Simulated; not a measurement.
# Si on Nb(110): change of the work function, part 4 of 5

Aim: the work function of Nb(110) at several coverages of Si (hollow site), and the dipole that each adsorbate carries.

Plane-wave DFT, PBE, built-in PAW.

So far, work function, upper face (eV): step 2 (the clean slab) 4.49; step 3 (37 atoms, coverage 0.111 ML, cell 3x3) 4.63; step 4 (17 atoms, coverage 0.25 ML, cell 2x2) 4.89.

### Step 5. The covered slab, k-mesh 6×6×1, coverage 0.5 ML

System of this step: Si/Nb(110). The cell holds 18 atoms: 16 Nb and 2 Si. Cell: a = 5.716 Å, b = 5.716 Å, c = 27.345 Å, α = 90.0°, β = 90.0°, γ = 70.5°. Vacuum lies along c.

Another coverage, to see how the dipoles act on each other as their distance changes.

input.yaml reads:

```yaml
crystal:
  lattice:
    - [4.6669047558, -3.3, 0.0]
    - [4.6669047558, 3.3, 0.0]
    - [0.0, 0.0, 27.3454625067]
  atoms:
    - { symbol: Nb, position: [0.0, 0.0, 0.3291222446] }
    - { symbol: Nb, position: [0.25, 0.25, 0.4144545873] }
    - { symbol: Nb, position: [0.0, 0.0, 0.5008606296] }
    - { symbol: Nb, position: [0.25, 0.25, 0.5826567405] }
    - { symbol: Nb, position: [0.0, 0.5, 0.3291222446] }
    - { symbol: Nb, position: [0.25, 0.75, 0.4144545873] }
    - { symbol: Nb, position: [0.0, 0.5, 0.5008606296] }
    - { symbol: Nb, position: [0.25, 0.75, 0.5826567405] }
    - { symbol: Nb, position: [0.5, 0.0, 0.3291222446] }
    - { symbol: Nb, position: [0.75, 0.25, 0.4144545873] }
    - { symbol: Nb, position: [0.5, 0.0, 0.5008606296] }
    - { symbol: Nb, position: [0.75, 0.25, 0.5826567405] }
    - { symbol: Nb, position: [0.5, 0.5, 0.3291222446] }
    - { symbol: Nb, position: [0.75, 0.75, 0.4144545873] }
    - { symbol: Nb, position: [0.5, 0.5, 0.5008606296] }
    - { symbol: Nb, position: [0.75, 0.75, 0.5826567405] }
    - { symbol: Si, position: [0.42, 0.42, 0.6708777554] }
    - { symbol: Si, position: [0.92, 0.92, 0.6708777554] }
kpoints:
  mp_grid: { grid: [6, 6, 1] }
hamiltonian:
  xc: pbe
scf:
  occupations: { method: fermi_dirac, width: 0.1 }
  convergence: { dr2_threshold: 1.0e-08 }
efield:
  axis: 3
  dipole_correction: true
  ramp_position: 0.97
  ramp_width: 0.06
relax:
  f_tol: 0.02
  max_steps: 60
  constraints: [{ sites: [0, 1, 4, 5, 8, 9, 12, 13] }]
output:
  bader: true
  dos: { projected: true, e_range: [-8, 4] }
  write_potential: true
  write_density: true
  volumetric_format: npy
```

Run with:

```
$ dft run input.yaml --threads 4 --pin off --max-ram 12288MiB --backend cpu --events-out ev --progress --plain --runs-dir out
```

Numbers of over 12 decimals in the logs are rounded to 6 here.

What it wrote:

```text
[...]
Crystal: 18 atoms, lattice volume = 842.283 Å³
Basis set: ecut = 420 eV, 16479 PW (Γ), exchange–correlation on 80×80×384 points (8 copies of the dense FFT grid, shifted against one another)
Bands: 130, of which v1, the nominal top of the filled ones, is band 108 counted from 1 (107 counted from 0)
Symmetry: 4 space group operations
[...]
2     Nb      0.0038     0.0000
     3     Nb      0.2916     0.0000
     4     Nb     -0.0818     0.0000
     5     Nb      0.0861     0.0000
     6     Nb      0.0645     0.0000
     7     Nb      0.1136     0.0007
[...]
14     Nb      0.0037     0.0000
    15     Nb      0.2916     0.0000
    16     Si     -0.4691     0.0007
    17     Si     -0.4691     0.0007
  estimated error of the sums over rays = 8.2e-4 e
[key lines of the parts left out:]
SCF converged after 6 iterations
Free energy (F): -74100.998665 eV
Fermi energy:    3.673491 eV
Dipole field:    D = -0.005613 V/Å  (p = -0.026126 e·Å, saw-weighted, corrected)
Work function:   Φ+ = 4.6861 eV   Φ− = 4.5326 eV
```

Wall time 5.5 min (4 threads of Arm Neoverse V2, shared host); peak memory 3 GiB.

Relaxation path:

```tsv
step	energy less that of the first step (eV)	largest force component (eV/Å)
1	0.0000	1.4946
2	-0.7869	0.8144
3	-1.0752	0.3783
4	-1.2843	0.2590
5	-1.3858	0.1268
6	-1.4124	0.0361
7	-1.4127	0.0451
8	-1.4130	0.0012
```

Forces are held to the 4 operations that the run works with; a distortion that breaks them can't arise in this run.

The atoms that moved most (Å):

```tsv
atom	dx	dy	dz	length
Si17	0.744	0.000	-0.518	0.907
Si18	0.744	0.000	-0.518	0.907
Nb4	-0.002	0.000	0.199	0.199
Nb16	-0.002	0.000	0.199	0.199
Nb15	-0.001	0.000	-0.012	0.012
Nb3	-0.001	0.000	-0.012	0.012
```

The relaxed structure:

```cif
data_structure
_symmetry_space_group_name_H-M 'P 1'
_symmetry_Int_Tables_number 1
_cell_length_a 5.7158
_cell_length_b 5.7158
_cell_length_c 27.3455
_cell_angle_alpha 90.000
_cell_angle_beta 90.000
_cell_angle_gamma 70.529
_cell_volume 842.28
loop_
_atom_site_label
_atom_site_type_symbol
_atom_site_fract_x
_atom_site_fract_y
_atom_site_fract_z
_atom_site_occupancy
Nb1 Nb 0.00000 0.00000 0.32912 1
Nb2 Nb 0.25000 0.25000 0.41445 1
Nb3 Nb 0.99993 0.99993 0.50043 1
Nb4 Nb 0.24983 0.24983 0.58993 1
Nb5 Nb 0.00000 0.50000 0.32912 1
Nb6 Nb 0.25000 0.75000 0.41445 1
Nb7 Nb 0.99991 0.49991 0.50080 1
Nb8 Nb 0.24985 0.74985 0.58269 1
Nb9 Nb 0.50000 0.00000 0.32912 1
Nb10 Nb 0.75000 0.25000 0.41445 1
Nb11 Nb 0.49991 0.99991 0.50080 1
Nb12 Nb 0.74985 0.24985 0.58269 1
Nb13 Nb 0.50000 0.50000 0.32912 1
Nb14 Nb 0.75000 0.75000 0.41445 1
Nb15 Nb 0.49993 0.49993 0.50043 1
Nb16 Nb 0.74983 0.74983 0.58993 1
Si17 Si 0.49976 0.49976 0.65193 1
Si18 Si 0.99976 0.99976 0.65193 1
```

The density of states has structure finer than the step of the table below, so its rows give means over 0.25 eV, whole bins alone (the curve runs from -8 to 1.53 eV). Peaks (eV: height): -1.560: 37.3, -1.380: 39.2, -1.320: 44.3, -1.170: 35.4, -1.110: 35.5, -0.540: 39.3, -0.450: 34.1.

Density of states against energy, zero at the Fermi level; means over each step:

```tsv
energy (eV)	density of states (states/eV a cell)
-7.75	2.64
-7.50	3.22
-7.25	1.41
-7.00	2.37
-6.75	2.26
-6.50	3.26
-6.25	0.00146
-6.00	0
-5.75	0
-5.50	0.0419
-5.25	0.931
-5.00	1.01
-4.75	1.13
-4.50	1.21
-4.25	2.32
-4.00	2.96
-3.75	3.93
-3.50	11.4
-3.25	19.5
-3.00	19.0
-2.75	24.6
-2.50	25.7
-2.25	16.7
-2.00	11.2
-1.75	16.4
-1.50	32.8
-1.25	29.9
-1.00	23.4
-0.75	21.9
-0.50	30.8
-0.25	28.6
0.00	23.5
0.25	19.7
0.50	15.4
0.75	13.5
1.00	14.7
1.25	9.91
```

The relaxation took 8 steps and lowered the energy by 1.4 eV; the largest force on the free atoms ends at 0.0012 eV/Å.

The covered face has 4.69 eV, +0.20 eV against the clean one; the bare back face has moved by +0.00 eV, a measure of how thin the slab is.

### Step 6. The covered slab, k-mesh 11×11×1, coverage 1 ML

System of this step: Si/Nb(110). The cell holds 5 atoms: 4 Nb and 1 Si. Cell: a = 2.858 Å, b = 2.858 Å, c = 27.345 Å, α = 90.0°, β = 90.0°, γ = 70.5°. Vacuum lies along c.

Another coverage, to see how the dipoles act on each other as their distance changes.

input.yaml, the sections that differ from step 5:

```yaml
crystal:
  lattice:
    - [2.3334523779, -1.65, 0.0]
    - [2.3334523779, 1.65, 0.0]
    - [0.0, 0.0, 27.3454625067]
  atoms:
    - { symbol: Nb, position: [0.0, 0.0, 0.3291222446] }
    - { symbol: Nb, position: [0.5, 0.5, 0.4144545873] }
    - { symbol: Nb, position: [0.0, 0.0, 0.5008606296] }
    - { symbol: Nb, position: [0.5, 0.5, 0.5826567405] }
    - { symbol: Si, position: [0.84, 0.84, 0.6708777554] }
kpoints:
  mp_grid: { grid: [11, 11, 1] }
relax:
  f_tol: 0.02
  max_steps: 60
  constraints: [{ sites: [0, 1] }]
output:
  bader: true
  write_potential: true
  write_density: true
  volumetric_format: npy
# hamiltonian, scf, efield: as in step 5
```

What it wrote:

```text
[...]
Crystal: 5 atoms, lattice volume = 210.571 Å³
Basis set: ecut = 420 eV, 4137 PW (Γ), exchange–correlation on 40×40×384 points (8 copies of the dense FFT grid, shifted against one another)
Bands: 34, of which v1, the nominal top of the filled ones, is band 28 counted from 1 (27 counted from 0)
Symmetry: 2 space group operations
[...]
- { symbol: Nb, position: [0.499723, 0.499723, 0.586664] }
    - { symbol: Si, position: [0.997752, 0.997752, 0.663151] }
--- Bader charges: 5 sites ---
  site symbol  charge [e]  shift [e]
     0     Nb     -0.0809     0.0000
     1     Nb      0.0744     0.0000
     2     Nb      0.0264     0.0000
     3     Nb      0.2525     0.0007
     4     Si     -0.2724     0.0007
  estimated error of the sums over rays = 5.1e-4 e
[key lines of the parts left out:]
SCF converged after 7 iterations
Free energy (F): -18843.528973 eV
Fermi energy:    4.006256 eV
Dipole field:    D = -0.024919 V/Å  (p = -0.028998 e·Å, saw-weighted, corrected)
Work function:   Φ+ = 5.2351 eV   Φ− = 4.5536 eV
```

Wall time 43 s (4 threads); peak memory 0.59 GiB; 2.8 min of CPU time.

The steps of the relaxation:

```tsv
step	energy less that of the first step (eV)	largest force component (eV/Å)
1	0.0000	1.3496
2	-0.1638	0.5851
3	-0.1937	0.1914
4	-0.2019	0.1728
5	-0.2080	0.0354
6	-0.2096	0.0091
7	-0.2104	0.0167
8	-0.2105	0.0112
```

The run keeps the 2 symmetry operations that it works with, so distortions that break them were not tested.

The atoms that moved most (Å):

```tsv
atom	dx	dy	dz	length
Si5	0.736	0.000	-0.211	0.766
Nb4	-0.001	0.000	0.110	0.110
Nb3	-0.001	0.000	-0.011	0.011
```

The relaxed structure:

```xyz
5
Lattice="2.3335 -1.6500 0.0000 2.3335 1.6500 0.0000 0.0000 0.0000 27.3455" Properties=species:S:1:pos:R:3
Nb    0.0000    0.0000    9.0000
Nb    2.3335    0.0000   11.3335
Nb   -0.0007    0.0000   13.6856
Nb    2.3322    0.0000   16.0426
Si    4.6564    0.0000   18.1342
```

The relaxation took 8 steps and lowered the energy by 0.21 eV; the largest force on the free atoms ends at 0.011 eV/Å.

The covered face has 5.24 eV, +0.75 eV against the clean one; the bare back face has moved by +0.02 eV, a measure of how thin the slab is.

### Step 7. Work function against coverage

This step: plane-wave DFT, PBE, built-in PAW; work function against coverage.

The runs are now put side by side.

This step gave:

```yaml
work_function_of_the_clean_face: 4.485 eV
largest_change_of_the_work_function: 0.7499 eV
```

Work function of the covered face against coverage:

```tsv
coverage (adsorbates/nm²)	work function of the covered face (eV)
0.00	4.49
1.44	4.63
3.25	4.89
6.49	4.69
12.99	5.24
```

The dipole per adsorbate comes from the change of the cell's dipole. Coverage, by row:

```tsv
coverage (1/nm²)	coverage (ML)	work function (eV)	change (eV)	dipole per adsorbate, positive end outwards (debye)	mean height of the added atoms over the highest substrate atom (Å)
1.443	0.1111	4.628	0.1428	-0.27	1.55
3.247	0.25	4.891	0.4054	-0.327	1.712
6.493	0.5	4.686	0.201	-0.082	1.695
12.99	1	5.235	0.7499	-0.149	2.092
```

### Step 8. The slab at 0.25 ML, atoms frozen

This step: plane-wave DFT, PBE, built-in PAW.

System of this step: Si/Nb(110). The cell holds 17 atoms: 16 Nb and 1 Si. Its edges and angles: a = 5.716 Å, b = 5.716 Å, c = 27.345 Å, α = 90.0°, β = 90.0°, γ = 70.5°. Vacuum lies along c.

To see where the charge goes, the covered slab, the bare substrate and the adsorbate layer are each run at the same frozen positions and on the same grid.

input.yaml reads:

```yaml
crystal:
  lattice:
    - [4.6669047558, -3.3, 0.0]
    - [4.6669047558, 3.3, 0.0]
    - [0.0, 0.0, 27.3454625067]
  atoms:
    - { symbol: Nb, position: [0.0, 0.0, 0.3291222446] }
    - { symbol: Nb, position: [0.25, 0.25, 0.4144545873] }
    - { symbol: Nb, position: [-7.53098e-05, -7.53098e-05, 0.4997995809] }
    - { symbol: Nb, position: [0.262684409, 0.262684409, 0.587785246] }
    - { symbol: Nb, position: [0.0, 0.5, 0.3291222446] }
    - { symbol: Nb, position: [0.25, 0.75, 0.4144545873] }
    - { symbol: Nb, position: [-7.57428e-05, 0.4999287371, 0.5006881447] }
    - { symbol: Nb, position: [0.238693713, 0.7611940495, 0.5832695865] }
    - { symbol: Nb, position: [0.5, 0.0, 0.3291222446] }
    - { symbol: Nb, position: [0.75, 0.25, 0.4144545873] }
    - { symbol: Nb, position: [0.4999287371, -7.57428e-05, 0.5006881447] }
    - { symbol: Nb, position: [0.7611940495, 0.238693713, 0.5832695865] }
    - { symbol: Nb, position: [0.5, 0.5, 0.3291222446] }
    - { symbol: Nb, position: [0.75, 0.75, 0.4144545873] }
    - { symbol: Nb, position: [0.4999492834, 0.4999492834, 0.5004226818] }
    - { symbol: Nb, position: [0.7369965609, 0.7369965609, 0.5877942687] }
    - { symbol: Si, position: [0.4997204905, 0.4997204905, 0.650406678] }
kpoints:
  mp_grid: { grid: [6, 6, 1] }
hamiltonian:
  xc: pbe
scf:
  occupations: { method: fermi_dirac, width: 0.1 }
  convergence: { dr2_threshold: 1.0e-08 }
efield:
  axis: 3
  dipole_correction: true
  ramp_position: 0.97
  ramp_width: 0.06
output:
  write_potential: true
  write_density: true
  volumetric_format: npy
```

What it wrote:

```text
[...]
Crystal: 17 atoms, lattice volume = 842.283 Å³
Basis set: ecut = 420 eV, 16479 PW (Γ)
Bands: 128, of which v1, the nominal top of the filled ones, is band 106 counted from 1 (105 counted from 0)
Symmetry: 2 space group operations
[...]
k-points: 13 of 36 (time reversal used)
[...]
SCF iter   1: F=—  HF=-73465.424140 eV  |F-HF|=—  |Δ(HF+E_count)|=         —  Δρ=8.54e-3  dr2=1.21e1  ethr=1.77e-3  p=-0.037 e·Å  D=-7.87e-3 V/Å  ΔV_dip=0.22 eV  dr2_dipole=3.63e-1  V_vac-E_F(+/−)=5.11/4.90 eV  ⟨swp⟩=9.2  Hψ=7946  notcnv=0
[...]
SCF iter   9: F=-73465.068534 eV  HF=-73465.068534 eV  |F-HF|=1.34e-9  |Δ(HF+E_count)|=   3.81e-8  Δρ=5.28e-7  dr2=5.19e-9  ethr=4.72e-12  p=-0.060 e·Å  D=-1.29e-2 V/Å  ΔV_dip=0.35 eV  dr2_dipole=3.93e-11  V_vac-E_F(+/−)=4.89/4.54 eV  ⟨swp⟩=8.3  Hψ=4657  notcnv=0
SCF 1 converged in 9 iterations: F = -73465.068534 eV  dr2 = 5.19e-9
[...]
SCF converged after 9 iterations
Free energy (F): -73465.068534 eV
[...]
Internal energy: -73464.332910 eV  (E = F + TS)
E sigma→0 (E₀):  -73464.700722 eV
Entropy (-TS):   -0.735625 eV (-43.272 meV/atom)
Fermi energy:    3.365290 eV
Dipole field:    D = -0.012942 V/Å  (p = -0.060242 e·Å, saw-weighted, corrected)
Work function:   Φ+ = 4.8905 eV   Φ− = 4.5366 eV
[...]
--- Band table (eV; the first three rows and the last of 13) ---
  k-point 0: bands = [... 102 lower, 3.5042, 3.5127, 3.6120, 3.8987, 4.0579, 4.1872, 4.3475, 4.4143, ... 18 higher]
  k-point 1: bands = [... 102 lower, 3.3670, 3.3916, 3.5870, 3.6711, 3.7827, 3.9696, 4.0373, 4.2895, ... 18 higher]
  k-point 2: bands = [... 102 lower, 3.0638, 3.1136, 3.1665, 3.2830, 3.3704, 3.4511, 3.6005, 3.7099, ... 18 higher]
  k-point 12: bands = [... 102 lower, 3.0389, 3.2421, 3.4665, 3.5021, 3.5161, 3.5286, 3.5325, 3.6099, ... 18 higher]
```

The job ended after 54 s (4 threads; peak memory 2.9 GiB; 3.5 min of CPU time).

Numbers from this step:

* energy at zero smearing: -73464.7007 eV
* work function, upper face: 4.890 eV
* work function, lower face: 4.537 eV
* dipole along the normal: -0.06024 e·Å
* step between the vacuum levels: 0.3539 eV

The work function of the upper face is 4.89 eV.

### Step 9. The substrate of the 0.25 ML cell alone

System of this step: Si/Nb(110), substrate alone, atoms held. The cell holds 16 atoms: 16 Nb. Its edges and angles: a = 5.716 Å, b = 5.716 Å, c = 27.345 Å, α = 90.0°, β = 90.0°, γ = 70.5°. Vacuum lies along c.

The second part, atoms unmoved.

Edit input.yaml of step 8 so:

```diff
@@ -22,3 +22,2 @@
     - { symbol: Nb, position: [0.7369965609, 0.7369965609, 0.5877942687] }
-    - { symbol: Si, position: [0.4997204905, 0.4997204905, 0.650406678] }
 kpoints:
```

What it wrote:

```text
[...]
Crystal: 16 atoms, lattice volume = 842.283 Å³
Basis set: ecut = 420 eV, 16479 PW (Γ)
Bands: 125, of which v1, the nominal top of the filled ones, is band 104 counted from 1 (103 counted from 0)
Symmetry: 2 space group operations
[...]
k-points: 13 of 36 (time reversal used)
[...]
SCF iter   1: F=—  HF=-72829.133029 eV  |F-HF|=—  |Δ(HF+E_count)|=         —  Δρ=9.28e-3  dr2=1.32e1  ethr=1.77e-3  p=0.002 e·Å  D=3.83e-4 V/Å  ΔV_dip=-0.01 eV  dr2_dipole=9.56e-4  V_vac-E_F(+/−)=4.86/4.87 eV  ⟨swp⟩=9.2  Hψ=7759  notcnv=0  defer=4
[...]
SCF iter   9: F=-72828.716520 eV  HF=-72828.716520 eV  |F-HF|=2.91e-11  |Δ(HF+E_count)|=   2.35e-8  Δρ=4.72e-7  dr2=3.45e-9  ethr=4.81e-12  p=0.005 e·Å  D=1.07e-3 V/Å  ΔV_dip=-0.03 eV  dr2_dipole=1.71e-11  V_vac-E_F(+/−)=4.50/4.53 eV  ⟨swp⟩=10.6  Hψ=4739  notcnv=0
SCF 1 converged in 9 iterations: F = -72828.716520 eV  dr2 = 3.45e-9
[...]
SCF converged after 9 iterations
Free energy (F): -72828.716520 eV
[...]
Internal energy: -72828.016090 eV  (E = F + TS)
E sigma→0 (E₀):  -72828.366305 eV
Entropy (-TS):   -0.700429 eV (-43.777 meV/atom)
Fermi energy:    3.280182 eV
Dipole field:    D = 0.001072 V/Å  (p = 0.004989 e·Å, saw-weighted, corrected)
Work function:   Φ+ = 4.4979 eV   Φ− = 4.5272 eV
[...]
--- Band table (eV; the first three rows and the last of 13) ---
  k-point 0: bands = [... 100 lower, 3.4595, 3.4625, 3.4684, 3.4797, 3.7918, 4.0038, 4.7954, 4.8026, ... 17 higher]
  k-point 1: bands = [... 100 lower, 3.2397, 3.2659, 3.4326, 3.5263, 3.5445, 4.0703, 4.2320, 4.3668, ... 17 higher]
  k-point 2: bands = [... 100 lower, 2.9887, 3.0239, 3.0823, 3.1188, 3.2748, 3.5691, 3.6093, 3.6219, ... 17 higher]
  k-point 12: bands = [... 100 lower, 3.0499, 3.2695, 3.3003, 3.3511, 3.4322, 3.4369, 3.4436, 3.4485, ... 17 higher]
```

Elapsed: 52 s, on 4 threads; peak memory 2.8 GiB; 3.3 min of CPU time.

This step gave:

```yaml
energy_at_zero_smearing: -72828.3663 eV
work_function_upper_face: 4.498 eV
work_function_lower_face: 4.527 eV
dipole_along_the_normal: 0.004989 e·Å
step_between_the_vacuum_levels: -0.02931 eV
```

The work function of the upper face is 4.50 eV.

### Step 10. The adsorbate layer of the 0.25 ML cell alone

System of this step: Si/Nb(110), adsorbate layer alone, atoms held. The cell holds 1 atom: 1 Si. Its edges and angles: a = 5.716 Å, b = 5.716 Å, c = 27.345 Å, α = 90.0°, β = 90.0°, γ = 70.5°. Vacuum lies along c.

The third part; a free layer of atoms may carry a moment, so spin is on.

input.yaml, the sections that differ from step 9:

```yaml
crystal:
  lattice:
    - [4.6669047558, -3.3, 0.0]
    - [4.6669047558, 3.3, 0.0]
    - [0.0, 0.0, 27.3454625067]
  atoms:
    - { symbol: Si, position: [0.4997204905, 0.4997204905, 0.650406678], spin: 1.0 }
magnetization:
  spin_polarized: true
# kpoints, hamiltonian, scf, efield, output: as in step 9
```

What it wrote:

```text
[...]
Crystal: 1 atoms, lattice volume = 842.283 Å³
Basis set: ecut = 420 eV, 16479 PW (Γ)
Bands: 7, of which v1, the nominal top of the filled ones, is band 2 counted from 1 (1 counted from 0)
Symmetry: 4 space group operations
k-points: 13 of 36
[...]
Starting moments: Σ|m| = 1 μB on 1 of 1 site
[...]
SCF iter  19: F=—  HF=-631.429694 eV  |F-HF|=—  |Δ(HF+E_count)|=   1.65e-4  Δρ=2.06e-4 (↑2.06e-4 ↓1.66e-4)  dr2=1.62e-3  dr2_m=1.94e-5  M=2.000 μB ∫|m|=2.000 μB  β_m=1.20  ethr=2.26e-6  p=0.000 e·Å  D=1.82e-7 V/Å  ΔV_dip=-0.00 eV  dr2_dipole=1.13e-12  V_vac-E_F(+/−)=4.59/4.59 eV  ⟨swp⟩=2.0  Hψ=231  notcnv=0
[...]
spin-set hold released at iteration 19 (site moments' squared step at or under half its running peak, from the soft ceiling on): the magnetisation degrees of freedom join the quasi-Newton model from the next iteration; the mixer history was flushed
SCF iter  20: F=—  HF=-631.429502 eV  |F-HF|=—  |Δ(HF+E_count)|=   1.92e-4  Δρ=1.23e-4 (↑6.19e-5 ↓1.23e-4)  dr2=4.18e-4  dr2_m=9.89e-6  M=2.000 μB ∫|m|=2.000 μB  β_m=1.20  ethr=2.26e-6  p=-0.000 e·Å  D=-2.70e-8 V/Å  ΔV_dip=0.00 eV  dr2_dipole=6.07e-15  V_vac-E_F(+/−)=4.59/4.59 eV  ⟨swp⟩=2.5  Hψ=245  notcnv=0  κ⁻¹=1.0e0(r=1)
density mixer auto → broyden: no gap read (density of states about μ 1.59 of a free-electron gas's, 8 screened modes)
SCF iter  21: F=—  HF=-631.429888 eV  |F-HF|=—  |Δ(HF+E_count)|=   3.86e-4  Δρ=1.82e-4 (↑1.82e-4 ↓2.20e-5)  dr2=3.53e-4  dr2_m=7.43e-5  M=2.000 μB ∫|m|=2.000 μB  β_m=1.20  ethr=2.26e-6  p=-0.000 e·Å  D=-5.55e-8 V/Å  ΔV_dip=0.00 eV  dr2_dipole=5.46e-13  V_vac-E_F(+/−)=4.58/4.58 eV  ⟨swp⟩=2.5  Hψ=260  notcnv=0  κ⁻¹=1.3e-2(r=2)
[...]
SCF iter  29: F=-631.429977 eV  HF=-631.429977 eV  |F-HF|=1.31e-8  |Δ(HF+E_count)|=   9.63e-8  Δρ=1.15e-7 (↑1.15e-7 ↓4.18e-8)  dr2=1.45e-10  dr2_m=2.10e-11  M=2.000 μB ∫|m|=2.000 μB  ethr=1.55e-11  p=0.000 e·Å  D=2.05e-7 V/Å  ΔV_dip=-0.00 eV  dr2_dipole=3.37e-17  V_vac-E_F(+/−)=4.59/4.59 eV  ⟨swp⟩=4.1  Hψ=646  notcnv=0
SCF 1 converged in 29 iterations: F = -631.429977 eV  dr2 = 1.45e-10
[...]
this state was not tested for a lower state beside it, because the mixer in use, unlike msr1, does not test its closes by its own steps (another_mixer; see scf.mixing.algorithm and scf.lower_state_search)
SCF converged after 29 iterations
Magnetization: 2.0000 μB (3.0000 up, 1.0000 down)
Absolute magnetization: 2.0000 μB (∫|ρ↑−ρ↓|, with the PAW one-centre terms)
[...]
Per-site moments (μB) at R_I (Å): [(1.880943, 2.357754)]
Free energy (F): -631.429977 eV
[...]
Internal energy: -631.272996 eV  (E = F + TS)
E sigma→0 (E₀):  -631.351487 eV
Entropy (-TS):   -0.156981 eV (-156.981 meV/atom)
Fermi energy:    -4.298968 eV
Dipole field:    D = 0.000000 V/Å  (p = 0.000001 e·Å, saw-weighted, corrected)
Work function:   Φ+ = 4.5949 eV   Φ− = 4.5949 eV
[...]
--- Band table (eV; the first three rows and the last of 26) ---
[...]
```

Wall time 9.3 s (4 threads); peak memory 0.93 GiB.

This step gave:

```
energy at zero smearing   : -631.3515 eV
total moment              : 2.000 μB
site moments              : 1.881 μB
work function, upper face : 4.595 eV
dipole along the normal   : 9.72e-7 e·Å
```

Site moment by atom:

```tsv
atom	site moment (μB)
Si1	1.88
```

The free layer carries a moment of 2.0 μB a cell.

[end of part 4 of 5]

[Logs are printed without paths, hosts, clocks, repeated set-up lines and the standing remarks that a program may print on its own settings, such as how far it seeks lower states.]

[Hosts, paths, dates, database ids (printed as entryN), source tags and the programs' standing remarks are cut or masked in the printed files.]

[Maps of the electrostatic potential energy from the program leave out the sawtooth potential of an applied field or a dipole correction, so their vacuum need not be flat; planar profiles and work functions include it.]

[The density of states shown here was stored with 400 of the rows of the run's finer table, so its peaks can read low, often by over a quarter, or be missed, and its means over a window can be off by a tenth or more.]
